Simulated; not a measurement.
A series of runs on BC3 (honeycomb, ordered).

The cell holds 8 atoms: 2 B and 6 C. Cell: a = 5.171 Å, b = 5.171 Å, c = 23.200 Å, α = 90.0°, β = 90.0°, γ = 120.0°. Vacuum lies along c.

```xyz
8
Lattice="5.1713 0.0000 0.0000 -2.5857 4.4785 0.0000 0.0000 0.0000 23.2000" Properties=species:S:1:pos:R:3
B     0.0000    2.9857   11.6000
B     2.5857    1.4928   11.6000
C     0.0000    1.4210   11.6000
C     1.2306    0.7105   11.6000
C    -1.3550    3.7680   11.6000
C     3.9407    0.7105   11.6000
C     1.3550    3.7680   11.6000
C     2.5857    3.0575   11.6000
```

The structure was relaxed with PBE. The runs that relaxed it are not among those shown.

G0W0 on PBE, 3×3×1 mesh, PAW set soft_1 files, bands and screening cutoff raised together. Program: an electronic-structure code.

```
               run  1000 / bands  G0W0 gap (eV)
691 bands, 67.5 eV         1.447          1.647
  383 bands, 45 eV         2.611          1.572
 75 bands, 13.5 eV         13.33          1.975
```

Fit the values against 1000 / bands by a straight line and predict the withheld run, 186 bands, 27 eV (1000 / bands = 5.376). How good is the prediction?

Least squares: the means are x = 5.797 and y = 1.731 eV; Σ(x − x̄)(y − ȳ) = 2.707 and Σ(x − x̄)² = 85.87, so the slope is 0.03153.

G0W0: 1.549 +0.0315 x eV, with an r.m.s. residual of 0.046 eV. It predicts 1.718 eV; the run gave 1.679 eV, a miss of −0.039 eV, 10 % of the range of the series.

With all rows in place the slope between neighbours lies between -0.06409 and +0.03841, so the series is no line and its intercept is not to be trusted.

Limits: not at the basis limit; coarse mesh for a sheet.

[Paths, hosts, dates, memory and timing lines, banners, echoed tables and standing remarks are left out of the program output.]

Wall times in the study that this comes from, which may hold more runs than are used here (G0W0, PBE, BC3, 8 atoms, k-mesh 3×3×1, cutoff 420 eV, contour deformation), all on 4 threads of Arm Neoverse V2, shared host:

| empty bands | screening cutoff | wall time |
| --- | --- | --- |
| 368 | 45 eV | 21 s |
| 171 | 27 eV | 7.8 s |
| 60 | 13.5 eV | 3.7 s |
| 676 | 67.5 eV | 66 s |

[Logs are printed without paths, hosts, clocks, repeated set-up lines and the standing remarks that a program may print on its own settings, such as how far it seeks lower states.]

[Runs of the session that timed out or met a known fault of the program may be left out.]

[Cells called generated may have been cut or substituted from an entry of the Crystallography Open Database or the Materials Project.]

[Hosts, paths, dates, database ids (printed as entryN), source tags and the programs' standing remarks are cut or masked in the printed files.]
